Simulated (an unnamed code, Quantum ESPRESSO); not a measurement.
# Band line-up of the CdS/Ge(110) superlattice, 5 + 5 layers, a = 5.733 Å, part 3 of 7

How do the band edges meet in the CdS/Ge(110) superlattice, 5 + 5 layers, a = 5.733 Å?

Quantum ESPRESSO 7.5; plane-wave DFT, LDA, GBRV ultrasoft pseudopotentials; cross-check by the unnamed code with PAW datasets.

So far. Step 3 (Ground state of bulk CdS): The run needed 8 iterations to bring the estimated error under 1e-07 Ry.

## (7) Ground state of bulk Ge

System of this step: Ge, diamond at a = 5.733 Å. Symmetry: Fd-3m, No. 227, cubic system. The conventional cell has a = 5.733 Å, b = 5.733 Å, c = 5.733 Å, α = 90.00°, β = 90.00°, γ = 90.00°. Nearest to Ge lie 4 Ge at 2.48 Å.

File b.in:

```
&control
  prefix = 'b'
  outdir = './out'
  pseudo_dir = './pseudo'
  calculation = 'scf'
  tprnfor = .true.
/
&system
  ibrav = 0
  nat = 4
  ntyp = 1
  ecutwfc = 40
  ecutrho = 200
  occupations = 'smearing'
  smearing = 'fd'
  degauss = 0.002
/
&electrons
  conv_thr = 1e-07
  mixing_beta = 0.5
  electron_maxstep = 120
/
ATOMIC_SPECIES
  Ge  72.6300  ge_lda_v1.4.uspp.F.UPF
CELL_PARAMETERS angstrom
  5.73300000000000 0.00000000000000 0.00000000000000
  0.00000000000000 4.05384317654248 0.00000000000000
  0.00000000000000 0.00000000000000 4.05384317654248
ATOMIC_POSITIONS crystal
  Ge  0.000000000000 0.000000000000 0.000000000000
  Ge  0.250000000000 0.500000000000 0.000000000000
  Ge  0.500000000000 0.500000000000 0.500000000000
  Ge  0.750000000000 0.000000000000 0.500000000000
K_POINTS automatic
  6 8 8 0 0 0
```

The run is started by

```sh
OMP_NUM_THREADS=1 mpirun -n 4 pw.x -nk 4 -in b.in > b.out
```

Log:

```text
[banner, memory and clock lines left out]
Program PWSCF v.7.5 starts

          URL

     Found identity + ( -0.5000 -0.5000 -0.5000) symmetry
     This is a supercell, fractional translations are disabled
     Message from routine setup:
     using ibrav=0 with symmetry is DISCOURAGED, use correct ibrav instead

     G-vector sticks info

     bravais-lattice index     =            0
     lattice parameter (alat)  =      10.8338  a.u.
     unit-cell volume          =     635.7882 (a.u.)^3
     number of atoms/cell      =            4
     number of atomic types    =            1
     number of electrons       =        56.00
     number of Kohn-Sham states=           34
     kinetic-energy cutoff     =      40.0000  Ry
     charge density cutoff     =     200.0000  Ry
     scf convergence threshold =      1.0E-07
     mixing beta               =       0.5000
     number of iterations used =            8  plain     mixing
     Exchange-correlation=  SLA  PZ   NOGX NOGC
                           (   1   1   0   0   0   0   0)

     celldm(1)=  10.833800  celldm(2)=   0.000000  celldm(3)=   0.000000
     celldm(4)=   0.000000  celldm(5)=   0.000000  celldm(6)=   0.000000

     crystal axes: (cart. coord. in units of alat)
               a(1) = (   1.000000   0.000000   0.000000 )
               a(2) = (   0.000000   0.707107   0.000000 )
               a(3) = (   0.000000   0.000000   0.707107 )

     reciprocal axes: (cart. coord. in units 2 pi/alat)
               b(1) = (  1.000000  0.000000  0.000000 )
               b(2) = (  0.000000  1.414214  0.000000 )
               b(3) = (  0.000000  0.000000  1.414214 )

     PseudoPot. # 1 for Ge read from file:
     ./pseudo/ge_lda_v1.4.uspp.F.UPF
     Pseudo is Ultrasoft + core correction, Zval = 14.0
     Generated by new atomic code, or converted to UPF format
     Using radial grid of  873 points,  6 beta functions with:
                l(1) =   0
                l(2) =   0
                l(3) =   1
                l(4) =   1
                l(5) =   2
                l(6) =   2
     Q(r) pseudized with  8 coefficients,  rinner =    1.400   1.400   1.400
                                                       1.400   1.400

     atomic species   valence    mass     pseudopotential
     Ge               14.00    72.63000     Ge( 1.00)

      8 Sym. Ops. (no inversion) found

   Cartesian axes

     site n.     atom                  positions (alat units)
         1        Ge     tau(   1) = (   0.0000000   0.0000000   0.0000000  )
         2        Ge     tau(   2) = (   0.2500000   0.3535534   0.0000000  )
         3        Ge     tau(   3) = (   0.5000000   0.3535534   0.3535534  )
         4        Ge     tau(   4) = (   0.7500000   0.0000000   0.3535534  )

     number of k points=    60  Fermi-Dirac smearing, width (Ry)=  0.0020
                       cart. coord. in units 2pi/alat
        k(    1) = (   0.0000000   0.0000000   0.0000000), wk =   0.0052083
        k(    2) = (   0.0000000   0.0000000   0.1767767), wk =   0.0208333
        k(    3) = (   0.0000000   0.0000000   0.3535534), wk =   0.0208333
        k(    4) = (   0.0000000   0.0000000   0.5303301), wk =   0.0208333
        k(    5) = (   0.0000000   0.0000000  -0.7071068), wk =   0.0104167
        k(    6) = (   0.0000000   0.1767767   0.1767767), wk =   0.0208333
        k(    7) = (   0.0000000   0.1767767   0.3535534), wk =   0.0416667
        k(    8) = (   0.0000000   0.1767767   0.5303301), wk =   0.0416667
        k(    9) = (   0.0000000   0.1767767  -0.7071068), wk =   0.0208333
        k(   10) = (   0.0000000   0.3535534   0.3535534), wk =   0.0208333
        k(   11) = (   0.0000000   0.3535534   0.5303301), wk =   0.0416667
        k(   12) = (   0.0000000   0.3535534  -0.7071068), wk =   0.0208333
        k(   13) = (   0.0000000   0.5303301   0.5303301), wk =   0.0208333
        k(   14) = (   0.0000000   0.5303301  -0.7071068), wk =   0.0208333
        k(   15) = (   0.0000000  -0.7071068  -0.7071068), wk =   0.0052083
        k(   16) = (   0.1666667   0.0000000   0.0000000), wk =   0.0104167
        k(   17) = (   0.1666667   0.0000000   0.1767767), wk =   0.0416667
        k(   18) = (   0.1666667   0.0000000   0.3535534), wk =   0.0416667
        k(   19) = (   0.1666667   0.0000000   0.5303301), wk =   0.0416667
        k(   20) = (   0.1666667   0.0000000  -0.7071068), wk =   0.0208333
        k(   21) = (   0.1666667   0.1767767   0.1767767), wk =   0.0416667
        k(   22) = (   0.1666667   0.1767767   0.3535534), wk =   0.0833333
        k(   23) = (   0.1666667   0.1767767   0.5303301), wk =   0.0833333
        k(   24) = (   0.1666667   0.1767767  -0.7071068), wk =   0.0416667
        k(   25) = (   0.1666667   0.3535534   0.3535534), wk =   0.0416667
        k(   26) = (   0.1666667   0.3535534   0.5303301), wk =   0.0833333
        k(   27) = (   0.1666667   0.3535534  -0.7071068), wk =   0.0416667
        k(   28) = (   0.1666667   0.5303301   0.5303301), wk =   0.0416667
        k(   29) = (   0.1666667   0.5303301  -0.7071068), wk =   0.0416667
        k(   30) = (   0.1666667  -0.7071068  -0.7071068), wk =   0.0104167
        k(   31) = (   0.3333333   0.0000000   0.0000000), wk =   0.0104167
        k(   32) = (   0.3333333   0.0000000   0.1767767), wk =   0.0416667
        k(   33) = (   0.3333333   0.0000000   0.3535534), wk =   0.0416667
        k(   34) = (   0.3333333   0.0000000   0.5303301), wk =   0.0416667
        k(   35) = (   0.3333333   0.0000000  -0.7071068), wk =   0.0208333
        k(   36) = (   0.3333333   0.1767767   0.1767767), wk =   0.0416667
        k(   37) = (   0.3333333   0.1767767   0.3535534), wk =   0.0833333
        k(   38) = (   0.3333333   0.1767767   0.5303301), wk =   0.0833333
        k(   39) = (   0.3333333   0.1767767  -0.7071068), wk =   0.0416667
        k(   40) = (   0.3333333   0.3535534   0.3535534), wk =   0.0416667
        k(   41) = (   0.3333333   0.3535534   0.5303301), wk =   0.0833333
        k(   42) = (   0.3333333   0.3535534  -0.7071068), wk =   0.0416667
        k(   43) = (   0.3333333   0.5303301   0.5303301), wk =   0.0416667
        k(   44) = (   0.3333333   0.5303301  -0.7071068), wk =   0.0416667
        k(   45) = (   0.3333333  -0.7071068  -0.7071068), wk =   0.0104167
        k(   46) = (  -0.5000000   0.0000000   0.0000000), wk =   0.0052083
        k(   47) = (  -0.5000000   0.0000000   0.1767767), wk =   0.0208333
        k(   48) = (  -0.5000000   0.0000000   0.3535534), wk =   0.0208333
        k(   49) = (  -0.5000000   0.0000000   0.5303301), wk =   0.0208333
[...]
-17.0859 -17.0811 -17.0743 -17.0737 -17.0569 -17.0309 -17.0159 -17.0085
   -16.9283 -16.9269 -16.9248 -16.9155  -2.4560  -1.7979  -0.3916   0.3841
     3.4093   3.9788   4.8868   5.1857   8.9906  10.2201  10.6031  12.1757
    12.3783  14.0074

          k = 0.3333 0.5303-0.7071 (  2718 PWs)   bands (ev):

   -17.2454 -17.2454 -17.2365 -17.2365 -17.1491 -17.1491 -17.0993 -17.0993
   -17.0883 -17.0883 -17.0629 -17.0629 -17.0479 -17.0479 -17.0166 -17.0166
   -16.9267 -16.9266 -16.9184 -16.9184  -1.8542  -1.8541  -0.3242  -0.3242
     3.7293   3.7293   4.7423   4.7423   9.4870   9.4870  11.2821  11.2821
    13.0179  13.0180

          k = 0.3333-0.7071-0.7071 (  2736 PWs)   bands (ev):

   -17.2423 -17.2423 -17.2423 -17.2423 -17.1274 -17.1274 -17.1274 -17.1274
   -17.0685 -17.0685 -17.0684 -17.0684 -17.0362 -17.0362 -17.0361 -17.0361
   -16.9208 -16.9208 -16.9208 -16.9208  -1.0952  -1.0951  -1.0951  -1.0951
     4.0714   4.0714   4.0714   4.0714  10.2243  10.2243  10.2243  10.2243
    13.9608  13.9608

          k =-0.5000 0.0000 0.0000 (  2710 PWs)   bands (ev):

   -17.2187 -17.2187 -17.2187 -17.2187 -17.2063 -17.2063 -17.1370 -17.1369
   -17.1064 -17.1064 -17.0563 -17.0563 -16.9954 -16.9953 -16.9558 -16.9558
   -16.9527 -16.9527 -16.9527 -16.9527  -3.9146  -3.9146   2.8273   2.8273
     5.6977   5.6977   5.6977   5.6977   8.6088   8.6088  10.1753  10.1753
    13.2714  13.2714

          k =-0.5000 0.0000 0.1768 (  2702 PWs)   bands (ev):

   -17.2263 -17.2263 -17.2196 -17.2196 -17.1959 -17.1959 -17.1358 -17.1358
   -17.1096 -17.1096 -17.0509 -17.0509 -16.9979 -16.9979 -16.9720 -16.9720
   -16.9507 -16.9507 -16.9406 -16.9405  -3.8074  -3.8074   2.4610   2.4610
     5.4690   5.4690   5.7720   5.7721   9.1674   9.1674  10.3501  10.3501
    12.5588  12.9696

          k =-0.5000 0.0000 0.3536 (  2708 PWs)   bands (ev):

   -17.2306 -17.2306 -17.2216 -17.2216 -17.1852 -17.1852 -17.1332 -17.1332
   -17.1183 -17.1183 -17.0357 -17.0357 -17.0033 -17.0033 -16.9877 -16.9877
   -16.9467 -16.9467 -16.9352 -16.9352  -3.5076  -3.5076   1.5356   1.5356
     5.4887   5.4887   5.9672   5.9673   9.0634   9.0635  10.8317  10.8317
    12.2718  12.2718

          k =-0.5000 0.0000 0.5303 (  2732 PWs)   bands (ev):

   -17.2276 -17.2275 -17.2235 -17.2235 -17.1832 -17.1832 -17.1308 -17.1307
   -17.1273 -17.1273 -17.0176 -17.0176 -17.0081 -17.0081 -16.9966 -16.9966
   -16.9434 -16.9433 -16.9381 -16.9380  -3.1126  -3.1126   0.5889   0.5889
     5.9099   5.9099   6.1915   6.1915   8.1587   8.1587  11.1579  11.1579
    11.6047  11.6047

          k =-0.5000 0.0000-0.7071 (  2760 PWs)   bands (ev):

   -17.2243 -17.2242 -17.2239 -17.2239 -17.1856 -17.1856 -17.1306 -17.1305
   -17.1298 -17.1297 -17.0108 -17.0107 -17.0099 -17.0099 -16.9967 -16.9967
   -16.9421 -16.9421 -16.9418 -16.9418  -2.8962  -2.8962   0.1662   0.1663
     6.2954   6.2954   6.2958   6.2958   7.5673   7.5673  11.3319  11.3319
    11.3323  11.3323

          k =-0.5000 0.1768 0.1768 (  2718 PWs)   bands (ev):

   -17.2275 -17.2275 -17.2257 -17.2257 -17.1862 -17.1862 -17.1351 -17.1351
   -17.1104 -17.1104 -17.0471 -17.0471 -17.0009 -17.0009 -16.9836 -16.9835
   -16.9444 -16.9444 -16.9377 -16.9377  -3.6992  -3.6992   2.2258   2.2258
     4.9034   4.9034   6.0887   6.0887   9.9206   9.9207  10.1655  10.1655
    12.2096  12.2096

          k =-0.5000 0.1768 0.3536 (  2728 PWs)   bands (ev):

   -17.2321 -17.2321 -17.2282 -17.2282 -17.1747 -17.1747 -17.1331 -17.1331
   -17.1135 -17.1134 -17.0360 -17.0360 -17.0072 -17.0072 -16.9996 -16.9996
   -16.9387 -16.9386 -16.9339 -16.9338  -3.3959  -3.3959   1.4722   1.4722
     4.6593   4.6593   6.2826   6.2826   9.4442   9.4442  11.0434  11.0434
    12.2396  12.2396

          k =-0.5000 0.1768 0.5303 (  2726 PWs)   bands (ev):

   -17.2328 -17.2327 -17.2281 -17.2281 -17.1726 -17.1725 -17.1292 -17.1291
   -17.1184 -17.1184 -17.0240 -17.0239 -17.0108 -17.0108 -17.0089 -17.0088
   -16.9363 -16.9363 -16.9344 -16.9344  -2.9938  -2.9937   0.5829   0.5829
     4.9188   4.9189   6.2475   6.2475   8.8332   8.8332  11.3343  11.3343
    11.7362  11.7362

          k =-0.5000 0.1768-0.7071 (  2720 PWs)   bands (ev):

   -17.2329 -17.2328 -17.2264 -17.2264 -17.1746 -17.1745 -17.1248 -17.1248
   -17.1228 -17.1227 -17.0207 -17.0207 -17.0158 -17.0158 -17.0047 -17.0047
   -16.9386 -16.9386 -16.9334 -16.9334  -2.7711  -2.7711   0.1680   0.1680
     5.1911   5.1911   6.0658   6.0658   8.6647   8.6647  11.0965  11.0965
    11.8288  11.8288

          k =-0.5000 0.3536 0.3536 (  2720 PWs)   bands (ev):

   -17.2387 -17.2387 -17.2317 -17.2317 -17.1619 -17.1619 -17.1279 -17.1278
   -17.1041 -17.1041 -17.0392 -17.0392 -17.0213 -17.0213 -17.0102 -17.0102
   -16.9318 -16.9317 -16.9286 -16.9285  -3.0800  -3.0800   1.1210   1.1210
     3.9317   3.9317   6.2019   6.2019   9.4278   9.4278  12.3012  12.3012
    12.5257  12.5257

          k =-0.5000 0.3536 0.5303 (  2712 PWs)   bands (ev):

   -17.2424 -17.2424 -17.2325 -17.2325 -17.1580 -17.1580 -17.1174 -17.1174
   -17.0995 -17.0994 -17.0475 -17.0474 -17.0288 -17.0288 -17.0131 -17.0131
   -16.9311 -16.9311 -16.9235 -16.9234  -2.6503  -2.6503   0.4524   0.4524
     3.8854   3.8854   5.7522   5.7522   9.5451   9.5451  11.5691  11.5691
    12.9206  12.9206

          k =-0.5000 0.3536-0.7071 (  2748 PWs)   bands (ev):

   -17.2432 -17.2431 -17.2324 -17.2324 -17.1577 -17.1577 -17.1117 -17.1117
   -17.1004 -17.1003 -17.0509 -17.0509 -17.0305 -17.0305 -17.0126 -17.0126
   -16.9315 -16.9315 -16.9220 -16.9220  -2.4021  -2.4021   0.0717   0.0717
     4.0398   4.0398   5.4323   5.4323   9.8187   9.8187  10.9806  10.9806
    13.2288  13.2288

          k =-0.5000 0.5303 0.5303 (  2714 PWs)   bands (ev):

   -17.2465 -17.2465 -17.2370 -17.2370 -17.1464 -17.1464 -17.1009 -17.1009
   -17.0782 -17.0782 -17.0748 -17.0748 -17.0442 -17.0442 -17.0195 -17.0194
   -16.9262 -16.9262 -16.9181 -16.9180  -2.1499  -2.1498   0.0130   0.0130
     3.5306   3.5307   5.0354   5.0354  10.1537  10.1537  11.9920  11.9920
    12.4436  12.4436

          k =-0.5000 0.5303-0.7071 (  2724 PWs)   bands (ev):

   -17.2469 -17.2469 -17.2393 -17.2393 -17.1397 -17.1396 -17.0952 -17.0952
   -17.0832 -17.0832 -17.0715 -17.0715 -17.0496 -17.0496 -17.0247 -17.0247
   -16.9240 -16.9240 -16.9171 -16.9170  -1.8136  -1.8136  -0.3522  -0.3521
     3.6078   3.6078   4.6149   4.6149  10.7661  10.7661  11.3410  11.3410
    13.0318  13.0318

          k =-0.5000-0.7071-0.7071 (  2696 PWs)   bands (ev):

   -17.2449 -17.2448 -17.2448 -17.2448 -17.1163 -17.1163 -17.1163 -17.1162
   -17.0717 -17.0717 -17.0716 -17.0716 -17.0440 -17.0439 -17.0439 -17.0439
   -16.9185 -16.9185 -16.9185 -16.9185  -1.0730  -1.0730  -1.0730  -1.0730
     3.9062   3.9062   3.9062   3.9062  11.7165  11.7165  11.7165  11.7166
    12.2575  12.2575

     the Fermi energy is     7.5838 ev

!    total energy              =    -852.33673425 Ry
     estimated scf accuracy    <       0.00000003 Ry
     smearing contrib. (-TS)   =      -0.00006134 Ry
     internal energy E=F+TS    =    -852.33667291 Ry

     The total energy is F=E-TS. E is the sum of the following terms:
     one-electron contribution =    -566.84259517 Ry
     hartree contribution      =     333.31691412 Ry
     xc contribution           =    -228.98934881 Ry
     ewald contribution        =    -389.82164306 Ry

     convergence has been achieved in   6 iterations

     Forces acting on atoms (cartesian axes, Ry/au):

     atom    1 type  1   force =     0.00000000    0.00000000    0.00000000
     atom    2 type  1   force =     0.00002197    0.00000000    0.00000000
     atom    3 type  1   force =     0.00000000    0.00000000    0.00000000
     atom    4 type  1   force =    -0.00002197    0.00000000    0.00000000

     Total force =     0.000031     Total SCF correction =     0.000049
     SCF correction compared to forces is large: reduce conv_thr to get better values

     XML data file, charge density, pseudopotentials, collected wavefunctions

```

This step gave:

- free energy: -11596.6320 eV
- energy at zero smearing: -11596.6316 eV
- Fermi energy: 7.584 eV

(Part 3 of 7 ends here.)

[Logs are printed without paths, hosts, clocks, repeated set-up lines and the standing remarks that a program may print on its own settings, such as how far it seeks lower states.]

[Hosts, paths, dates, database ids (printed as entryN), source tags and the programs' standing remarks are cut or masked in the printed files.]

[Maps of the electrostatic potential energy from the unnamed code leave out the sawtooth potential of an applied field or a dipole correction, so their vacuum need not be flat; planar profiles and work functions include it.]
